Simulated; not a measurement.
Entries from a set of simulations; values are calculated unless marked as measured.

```
! title: A hypothetical structure for Sc3VN
! method: DFT, PBEsol, plane-wave PAW, files of the set soft_1, scalar-relativistic, ferromagnetic start, cell and ions relaxed at zero pressure; PAW set soft_1
! program: unnamed code
! settings: cutoff 420 eV, 6×6×6 k-mesh, Fermi-Dirac occupations, smearing width 0.05 eV, collinear spin, PAW set soft 1, starting moments 2 0 0 0 0 μB
! cost: 1 run, 10 s in all on 4 threads of Arm Neoverse V1, shared host (the runs of this entry)
! notes: The run is spin-polarised, with a total moment of 2.90 μB a cell (absolute 3.01).
! space group, relaxed: Pm-3m
! conventional cell: a = 4.394, b = 4.394, c = 4.394 Å; α = 90.0°, β = 90.0°, γ = 90.0°
! volume per atom: 16.97 Å³ (guess 16.32)
! total moment: 2.90 μB in the cell of 5 atoms
CELL_PARAMETERS angstrom
4.39416 0.00000 0.00000
0.00000 4.39416 0.00000
0.00000 0.00000 4.39416
ATOMIC_POSITIONS crystal
V 0.00000 0.00000 0.00000
Sc 0.50000 0.50000 0.00000
Sc 0.50000 0.00000 0.50000
Sc 0.00000 0.50000 0.50000
N 0.50000 0.50000 0.50000
```

[Logs are printed without paths, hosts, clocks, repeated set-up lines and the standing remarks that a program may print on its own settings, such as how far it seeks lower states.]

[Hosts, paths, dates, database ids (printed as entryN), source tags and the programs' standing remarks are cut or masked in the printed files.]
